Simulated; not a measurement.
Rows from a G0W0 calculation on GaN (honeycomb monolayer) (G0W0 on PBE, plane waves, PAW; PAW set soft_1; 6×6×1 mesh, 101 empty bands, screening to 36 eV, PAW set soft_1 files), in eV. Spin-orbit coupling is left out.

| row | Σx | Σc | Vxc | Z |
| --- | --- | --- | --- | --- |
| A | -9.47 | -4.14 | -15.28 | 0.75 |
| B | -21.10 | 3.29 | -17.11 | 0.74 |
| C | -5.24 | -3.25 | -9.66 | 0.79 |
| D | -2.18 | -1.33 | -4.10 | 0.87 |
| E | -24.49 | 3.16 | -20.67 | 0.76 |
| F | -8.60 | -2.75 | -12.46 | 0.81 |

**Question.** Which rows are filled states and which are empty ones, and how can one tell?

Filled: B and E. Empty: A, C, D and F. The sign of Σc tells: for a filled state bare exchange, which holds its interaction with itself, lies below Vxc (Σx − Vxc is -3.8 eV or lower here) and screening gives part back as a positive Σc. For an empty state Σx lies above Vxc (+1.9 eV or more) and the Coulomb hole leaves Σc negative.

Measured cost: 8.1 s on 4 threads of Arm Neoverse V2, shared host (G0W0, PBE, GaN, 2 atoms, k-mesh 6×6×1, cutoff 420 eV, 101 empty bands, screening cutoff 36 eV, contour deformation).

[Runs of the session that timed out or met a known fault of the program may be left out.]

[Cells called generated may have been cut or substituted from an entry of the Crystallography Open Database or the Materials Project.]

[Hosts, paths, dates, database ids (printed as entryN), source tags and the programs' standing remarks are cut or masked in the printed files.]
